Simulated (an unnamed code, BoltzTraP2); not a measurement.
**Band extrema and thermoelectric coefficients of NaAgH2 (invented, CuAu-ordered zincblende type)**

Wanted: the gap, valleys, effective masses and constant-relaxation-time transport of NaAgH2 (invented, CuAu-ordered zincblende type).

Calculated with the unnamed code; DFT PBEsol, scalar-relativistic, plane waves, PAW.

**1. The structure**

The structure is tetragonal, space group P-4m2 (No. 115). The conventional cell has a = 3.319 Å, b = 3.319 Å, c = 4.694 Å, α = 90.00°, β = 90.00°, γ = 90.00°. Nearest to Na lie 4 H at 2.03 Å. Nearest to Ag lie 4 H at 2.03 Å. H has 2 Na at 2.03 Å and 2 Ag at 2.03 Å nearest. Farther neighbours are not listed.

**2. A first look on a coarse mesh**

A cheap first run: it tells metal from semiconductor and sets the mesh and the occupations of what follows.

File input.yaml:

```yaml
crystal:
  lattice:
    - [3.3189, 0.0, 0.0]
    - [0.0, 3.3189, 0.0]
    - [0.0, 0.0, 4.69363]
  atoms:
    - { symbol: Na, position: [0.0, 0.0, 0.0] }
    - { symbol: Ag, position: [0.5, 0.5, 0.5] }
    - { symbol: H, position: [0.0, 0.5, 0.25] }
    - { symbol: H, position: [0.5, 0.0, 0.75] }
kpoints:
  mp_grid: { grid: [6, 6, 4] }
hamiltonian:
  xc: pbesol
scf:
  occupations: { method: gaussian, width: 0.1 }
output:
  forces: true
  stress: true
  eigenvalues: true
```

On the command line:

```bash
> dft run input.yaml --threads 2 --pin off --max-ram 5120MiB --backend cpu --events-out ev --progress --plain --runs-dir out
```

Numbers of over 12 decimals in the logs are rounded to 6 here.

The program printed:

```text
Engine: dft, aarch64-unknown-linux-gnu
Pseudopotentials: kind: paw
Pseudopotential: Na, paw, valence charge 9, recommended cutoff 420 eV (normal), Na.paw
Pseudopotential: Ag, paw, valence charge 19, recommended cutoff 420 eV (normal), Ag.paw
Pseudopotential: H, paw, valence charge 1, recommended cutoff 420 eV (normal), H.paw
Functional definition: PBEsol
  exchange = pbesol_x
  correlation = pbesol_c
Crystal: 4 atoms, lattice volume = 51.701 Å³
Basis set: ecut = 420 eV, 1023 PW (Γ), exchange–correlation on 48×48×64 points (8 copies of the dense FFT grid, shifted against one another)
Bands: 19, of which v1, the nominal top of the filled ones, is band 15 counted from 1 (14 counted from 0)
Symmetry: 8 space group operations
Space group: P-4m2 (ITA 115), of the structure as read, at distance tolerance 3.7e-5 Å
k-points: 30 of 144 (time reversal used)
Non-local potential: Na, projectors of the file, l = 0: 3, l = 1: 2, l = 2: 1
Non-local potential: Ag, projectors of the file, l = 0: 3, l = 1: 2, l = 2: 2, l = 3: 1
Non-local potential: H, projectors of the file, l = 0: 2, l = 1: 1
PAW form: soft (Blöchl's): semilocal exchange-correlation on the pseudo side does not see the compensation charge
PAW frozen core: Na, regenerated for the run's functional, and the local potential with it (the file was generated under x = pbe(κ = 0.804, μ = 0.219515), c = pbe(β = 0.066725))
PAW frozen core: Ag, regenerated for the run's functional, and the local potential with it (the file was generated under x = pbe(κ = 0.804, μ = 0.219515), c = pbe(β = 0.066725))
PAW one-centre angular grid: Na, 110 points (default); XC on 64 Gauss nodes
PAW one-centre angular grid: Ag, 590 points (default); XC on 64 Gauss nodes
PAW one-centre angular grid: H, 110 points (default); XC on 64 Gauss nodes
Initial density: superposition of atomic densities (neutral atoms: chi_scale 0, normalization atom), corrected by the library's trained network
Initial wavefunctions: pseudopotential atomic-orbital guess
Functional: x = pbesol(κ = 0.804, μ = 0.123457), c = pbesol(β = 0.046)
SCF iter   1: F=—  HF=-9029.161900 eV  |F-HF|=—  |Δ(HF+E_count)|=         —  Δρ=1.06e-2  dr2=5.04e-2  ethr=1.77e-3  ⟨swp⟩=4.9  Hψ=2285  notcnv=0
preconditioner: auto → none  [insulator: Δε(μ)=1.125 eV  Ē_g=15.041 eV  σ=0.100 eV  W_gap=1.00  n_scr=14 (ndim 8)  ℏωp=23.1 eV  f_vac=0.010  D(μ)=0.00/eV (n_scr^D=0)  ε∞_Penn≈3.4]
SCF iter   2: F=—  HF=-9029.149755 eV  |F-HF|=—  |Δ(HF+E_count)|=   1.21e-2  Δρ=4.71e-3  dr2=9.91e-3  ethr=1.68e-4  ⟨swp⟩=2.0  Hψ=1101  notcnv=0
SCF iter   3: F=—  HF=-9029.147374 eV  |F-HF|=—  |Δ(HF+E_count)|=   2.38e-3  Δρ=1.84e-3  dr2=1.79e-3  ethr=3.30e-5  ⟨swp⟩=2.2  Hψ=869  notcnv=0
SCF iter   4: F=—  HF=-9029.147034 eV  |F-HF|=—  |Δ(HF+E_count)|=   3.40e-4  Δρ=8.36e-4  dr2=3.32e-4  ethr=5.98e-6  ⟨swp⟩=1.2  Hψ=575  notcnv=0
SCF iter   5: F=—  HF=-9029.146972 eV  |F-HF|=—  |Δ(HF+E_count)|=   6.17e-5  Δρ=1.69e-4  dr2=1.16e-5  ethr=1.11e-6  ⟨swp⟩=2.1  Hψ=711  notcnv=0
SCF iter   6: F=—  HF=-9029.146938 eV  |F-HF|=—  |Δ(HF+E_count)|=   3.38e-5  Δρ=2.42e-5  dr2=2.25e-7  ethr=3.86e-8  ⟨swp⟩=2.0  Hψ=750  notcnv=0
SCF iter   7: F=-9029.146938 eV  HF=-9029.146938 eV  |F-HF|=2.18e-11  |Δ(HF+E_count)|=   1.51e-8  Δρ=3.25e-6  dr2=3.31e-9  ethr=3.33e-10  ⟨swp⟩=4.9  Hψ=2191  notcnv=0
SCF 1 converged in 7 iterations: F = -9029.146938 eV  dr2 = 3.31e-9
  greatest PAW one-centre occupation: 1.001 electrons in one spin orbital (limit 2), on the Ag atom at site 1 (counted from 0), in its partial waves of l = 0
SCF converged after 7 iterations
Free energy (F): -9029.146938 eV
Harris-Foulkes:  -9029.146938 eV  (|F-HF|=2.18e-11)
Internal energy: -9029.146938 eV  (E = F + TS)
E sigma→0 (E₀):  -9029.146938 eV
Fermi energy:    6.438525 eV
--- Per-component energies (eV) ---
  E_band       = -608.715862
  E_kinetic    = 673.002635
  E_local      = -4401.581700  (includes V_loc(G=0)·N_el)
  E_nonlocal   = 202.292367
  E_hartree    = 1837.185572
  E_xc         = -238.379617
  E_vxc        = -305.237712  (∫ρ·V_xc dr)
  E_paw        = -4089.226330  (= ΣΔE_a)
  E_vpaw       = -451.563610  (= ΣTr[D̂ρ^β])
  E_aug_tail   = -0.001594  (compensation charges beyond the density's cutoff)
  E_ewald      = -3012.815705
  E_core_change = 0.377433  (= ΣΔE_core)
  E_smearing   = -0.000000  (= −TS)
  E_closure    = 0.000000  (closes the sum)
  Σ components = -9029.146938   (vs F -9029.146938, Δ=0.00e0)
--- Forces (eV/Å), atoms counted from 1 ---
  atom   1  Na     0.00000000     0.00000000     0.00000000
  atom   2  Ag    -0.00000000     0.00000000     0.00000000
  atom   3  H      0.00000000     0.00000000     1.07356051
  atom   4  H      0.00000000     0.00000000    -1.07356051
  max |Σ_I F_I| component: 1.52e-18 eV/Å
--- Stress (GPa, compression-positive) ---
       -1.785362       0.000000      -0.000000
        0.000000      -1.785362       0.000000
        0.000000       0.000000      -0.937831
  P = ⅓ Tr σ = -1.5029 GPa (-15.029 kbar)
--- Band table (eV; the first three rows and the last of 30) ---
  k-point 0: bands = [... 11 lower, 2.9045, 2.9045, 3.2598, 4.9740, 10.4212, 13.6592, 13.8374, 15.0188]
  k-point 1: bands = [... 11 lower, 2.8950, 2.8950, 3.2603, 4.0214, 10.9760, 13.4558, 15.0290, 15.3695]
  k-point 2: bands = [... 11 lower, 2.8857, 2.8857, 2.9668, 3.2609, 11.1735, 13.4865, 15.8781, 15.8781]
  k-point 29: bands = [... 11 lower, 3.0173, 3.5217, 5.5911, 5.5911, 10.0358, 10.1457, 11.2883, 11.2883]
```

Elapsed: 1.1 s, on 2 threads of Arm Neoverse V2, shared host; peak memory 0.3 GiB; 2.1 s of CPU time.

A gap read on the k-mesh alone can miss the band edges.

This step gave:

```
free energy                         : -9029.1469 eV
pressure                            : -1.503 GPa
energy per atom                     : -2257.2867 eV
volume per atom                     : 12.93 Å³
VBM k                               : 0.3333, 0.3333, 0
CBM k                               : 0, -0.5, -0.5
gap on the ground-state mesh        : 1.231 eV
direct gap on the ground-state mesh : 2.321 eV
```

Force by atom:

| atom | x (eV/Å) | y (eV/Å) | z (eV/Å) | size |
| --- | --- | --- | --- | --- |
| Na1 | 0.00 | 0.00 | 0.00 | 0.00 |
| Ag2 | 0.00 | 0.00 | 0.00 | 0.00 |
| H3 | 0.00 | 0.00 | 1.07 | 1.07 |
| H4 | 0.00 | 0.00 | -1.07 | 1.07 |

The cell starts stretched (-1.5 GPa), and the mesh shows a gap of 1.23 eV.

**3. Rough relaxation**

The start is far from rest, so a rough relaxation on the coarse mesh comes first.

input.yaml, as its differences from that of step 2:

```diff
@@ -20 +20,6 @@
   eigenvalues: true
+relax:
+  adjacent_minimum: "off"
+  f_tol: 0.05
+  max_steps: 80
+  cell: { stress_tol: 0.5 }
```

The program printed:

```text
[...]
Crystal: 4 atoms, lattice volume = 51.701 Å³
Basis set: ecut = 420 eV, 1023 PW (Γ), exchange–correlation on 48×48×64 points (8 copies of the dense FFT grid, shifted against one another)
Bands: 19, of which v1, the nominal top of the filled ones, is band 15 counted from 1 (14 counted from 0)
Symmetry: 8 space group operations
[...]
k-points: 30 of 144 (time reversal used)
[...]
SCF iter   1: F=—  HF=-9029.161901 eV  |F-HF|=—  |Δ(HF+E_count)|=         —  Δρ=1.06e-2  dr2=5.04e-2  ethr=1.77e-3  ⟨swp⟩=4.9  Hψ=2285  notcnv=0
[...]
SCF iter   7: F=-9029.146938 eV  HF=-9029.146938 eV  |F-HF|=3.64e-11  |Δ(HF+E_count)|=   1.49e-8  Δρ=3.25e-6  dr2=3.33e-9  ethr=3.33e-10  ⟨swp⟩=4.9  Hψ=2190  notcnv=0
SCF 1 converged in 7 iterations: F = -9029.146938 eV  dr2 = 3.33e-9
[...]
relax step   1: F+E_penalty+E_count = -9029.14693823 eV  Δ(F+E_penalty+E_count) = +0.000e0 eV  max|allowed force component| = 1.074e0 eV/Å  Δτ_max = 0.0000 Å  P = -1.503 GPa  Ω = 51.701 Å³  (7 SCF iters, dr2 threshold 1.00e-7 eV, accepted)
Crystal: 4 atoms, lattice volume = 50.666 Å³
Basis set: ecut = 420 eV, 999 PW (Γ), exchange–correlation on 48×48×64 points (8 copies of the dense FFT grid, shifted against one another)
[...]
iter 1 solved again at ethr=2.26e-4 eV; its pass at ethr=3.10e-3 eV (dr2=6.77e-2 eV) is discarded
[...]
SCF iter   6: F=-9029.433170 eV  HF=-9029.433170 eV  |F-HF|=4.39e-9  |Δ(HF+E_count)|=   1.33e-7  Δρ=1.73e-5  dr2=7.04e-8  ethr=1.33e-9  ⟨swp⟩=5.1  Hψ=2320  notcnv=0
SCF 2 converged in 6 iterations: F = -9029.433170 eV  dr2 = 7.04e-8
relax step   2: F+E_penalty+E_count = -9029.43317015 eV  Δ(F+E_penalty+E_count) = -2.862e-1 eV  max|allowed force component| = 3.486e-1 eV/Å  Δτ_max = 0.1950 Å  P = +0.141 GPa  Ω = 50.666 Å³  energy of the carried Pulay correction = +5.362e-4 eV  (6 SCF iters, dr2 threshold 4.00e-7 eV, accepted)
Crystal: 4 atoms, lattice volume = 51.376 Å³
Basis set: ecut = 420 eV, 1025 PW (Γ), exchange–correlation on 48×48×64 points (8 copies of the dense FFT grid, shifted against one another)
[...]
SCF iter   6: F=-9029.469937 eV  HF=-9029.469937 eV  |F-HF|=4.79e-9  |Δ(HF+E_count)|=   6.41e-8  Δρ=9.56e-6  dr2=1.79e-8  ethr=1.33e-9  ⟨swp⟩=5.2  Hψ=2288  notcnv=0
SCF 3 converged in 6 iterations: F = -9029.469937 eV  dr2 = 1.79e-8
relax step   3: F+E_penalty+E_count = -9029.46993729 eV  Δ(F+E_penalty+E_count) = -3.677e-2 eV  max|allowed force component| = 2.625e-2 eV/Å  Δτ_max = 0.1007 Å  P = +0.486 GPa  Ω = 51.376 Å³  energy of the carried Pulay correction = +1.670e-4 eV  (6 SCF iters, dr2 threshold 4.00e-7 eV, accepted)
[...]
relax step   4: F+E_penalty+E_count = -9029.47056428 eV  Δ(F+E_penalty+E_count) = -6.270e-4 eV  max|allowed force component| = 1.143e-2 eV/Å  Δτ_max = 0.0031 Å  P = -0.120 GPa  Ω = 52.008 Å³  energy of the carried Pulay correction = -1.569e-4 eV  (5 SCF iters, dr2 threshold 4.00e-7 eV, accepted)
Basis set: ecut = 420 eV, 1041 PW (Γ), exchange–correlation on 48×48×72 points (8 copies of the dense FFT grid, shifted against one another)
[...]
SCF iter   4: F=-9029.470698 eV  HF=-9029.470698 eV  |F-HF|=7.31e-9  |Δ(HF+E_count)|=   2.77e-7  Δρ=1.90e-6  dr2=3.93e-10  ethr=1.33e-11  ⟨swp⟩=3.1  Hψ=2373  notcnv=0
SCF 5 converged in 4 iterations: F = -9029.470698 eV  dr2 = 3.93e-10
relax step   5: F+E_penalty+E_count = -9029.47069764 eV  Δ(F+E_penalty+E_count) = -1.334e-4 eV  max|allowed force component| = 1.150e-2 eV/Å  Δτ_max = 0.0000 Å  P = -0.117 GPa  Ω = 52.008 Å³  stress off target by 1.86e-1 GPa  SCF on the basis re-selected at this cell (its energy is not comparable with the rows above)  (4 SCF iters)
basis re-selected at this cell: Δ(F+E_penalty+E_count) = -1.334e-4 eV, ΔP = +0.003 GPa vs the last step (what re-selecting the basis moved, of the pressure what is left beyond the Pulay correction that the steps carried, after the strain that the cell walked since its last selection, with what the two solves' SCF thresholds leave and, on support functions, any second-order correction that the steps lacked; it is no measure of the basis error at this ecutwfc). The dense FFT grid was sized anew with the basis: this SCF ran on 24×24×36 points, the steps before it on 24×24×32, so part of this shift can come from that change (see relax.cell in the input reference). [rest of the remark cut]
SCF converged after 4 iterations
Free energy (F): -9029.470698 eV
[...]
Internal energy: -9029.470698 eV  (E = F + TS)
E sigma→0 (E₀):  -9029.470698 eV
Fermi energy:    6.690612 eV
[...]
--- Forces (eV/Å), atoms counted from 1 ---
  atom   1  Na    -0.00000000     0.00000000     0.00000000
  atom   2  Ag    -0.00000000    -0.00000000     0.00000000
  atom   3  H     -0.00000000    -0.00000000     0.01150287
  atom   4  H      0.00000000     0.00000000    -0.01150287
  max |Σ_I F_I| component: 1.18e-16 eV/Å
--- Stress (GPa, compression-positive) ---
       -0.082581       0.000000       0.000000
        0.000000      -0.082581       0.000000
        0.000000       0.000000      -0.186430
  P = ⅓ Tr σ = -0.1172 GPa (-1.172 kbar)
--- Band table (eV; the first three rows and the last of 30) ---
  k-point 0: bands = [... 11 lower, 2.7800, 2.7800, 3.1694, 5.4460, 10.1877, 14.1866, 14.3734, 15.1640]
  k-point 1: bands = [... 11 lower, 2.7733, 2.7733, 3.1698, 4.4624, 11.2864, 13.4737, 15.4555, 15.4555]
  k-point 2: bands = [... 11 lower, 2.7667, 2.7667, 3.1702, 3.4788, 12.2746, 12.9071, 15.8487, 15.8487]
  k-point 29: bands = [... 11 lower, 2.9299, 3.3539, 5.4636, 5.4636, 10.0478, 10.2314, 11.8186, 11.8186]
--- Relaxed structure (4 steps of the walk, 4 accepted, 1 SCFs on fresh bases) ---
  F+E_penalty+E_count = -9029.47069764 eV   max|allowed force component| = 1.150e-2 eV/Å   (the final SCF, on the basis selected at the relaxed cell)
  cell:  # Å, volume = 52.0076 Å³
    - [3.292666, 0, 0]
    - [0, 3.292666, 0.0]
    - [0, 0.0, 4.797021]
  atoms:
    - { symbol: Na, position: [0, 0, 1.4783640602065413e-18] }
    - { symbol: Ag, position: [0.5, 0.5, 0.5] }
    - { symbol: H, position: [0, 0.5, 0.312332] }
    - { symbol: H, position: [0.5, 0, 0.687668] }
```

Elapsed: 6.3 s, on 2 threads; peak memory 0.33 GiB.

Step by step:

| step | energy less that of the first step (eV) | largest force component (eV/Å) | pressure (GPa) | volume (Å³) |
| --- | --- | --- | --- | --- |
| 1 | 0.0000 | 1.0736 | -1.50 | 51.70 |
| 2 | -0.2862 | 0.3486 | 0.14 | 50.67 |
| 3 | -0.3230 | 0.0262 | 0.49 | 51.38 |
| 4 | -0.3236 | 0.0114 | -0.12 | 52.01 |
| 5* | -0.3238 | 0.0115 | -0.12 | 52.01 |

Relaxation steps marked * repeat the geometry before them on a plane-wave basis chosen anew for their cell, so energy and pressure can jump there.

Forces are held to the 8 operations that the run works with; a distortion that breaks them can't arise in this run.

| conventional cell, symmetrised | before | after | change |
| --- | --- | --- | --- |
| a (Å) | 3.319 | 3.293 | -0.8 % |
| b (Å) | 3.319 | 3.293 | -0.8 % |
| c (Å) | 4.694 | 4.797 | +2.2 % |
| volume (Å³/atom) | 12.93 | 13.00 | +0.6 % |

The atoms that moved most (Å, as changes of fractional coordinates times the final cell):

| atom | dx | dy | dz | length |
| --- | --- | --- | --- | --- |
| H3 | 0.000 | 0.000 | 0.299 | 0.299 |
| H4 | 0.000 | 0.000 | -0.299 | 0.299 |

The relaxed structure:

```cif
data_structure
_symmetry_space_group_name_H-M 'P 1'
_symmetry_Int_Tables_number 1
_cell_length_a 3.2927
_cell_length_b 3.2927
_cell_length_c 4.7970
_cell_angle_alpha 90.000
_cell_angle_beta 90.000
_cell_angle_gamma 90.000
_cell_volume 52.01
loop_
_atom_site_label
_atom_site_type_symbol
_atom_site_fract_x
_atom_site_fract_y
_atom_site_fract_z
_atom_site_occupancy
Na1 Na 0.00000 0.00000 0.00000 1
Ag2 Ag 0.50000 0.50000 0.50000 1
H3 H 0.00000 0.50000 0.31233 1
H4 H 0.50000 0.00000 0.68767 1
```

This step gave:

- free energy: -9029.4707 eV
- pressure: -0.1172 GPa
- energy per atom: -2257.3677 eV
- volume per atom: 13.00 Å³
- gap on the ground-state mesh: 0.9759 eV
- direct gap on the ground-state mesh: 2.505 eV

The relaxation ends with a largest force component of 0.012 eV/Å and a pressure of -0.12 GPa.

[end of part 1 of 4]

[Launcher and loader lines and one remark on files are left out of these logs.]

[Logs are printed without paths, hosts, clocks, repeated set-up lines and the standing remarks that a program may print on its own settings, such as how far it seeks lower states.]

[Hosts, paths, dates, database ids (printed as entryN), source tags and the programs' standing remarks are cut or masked in the printed files.]
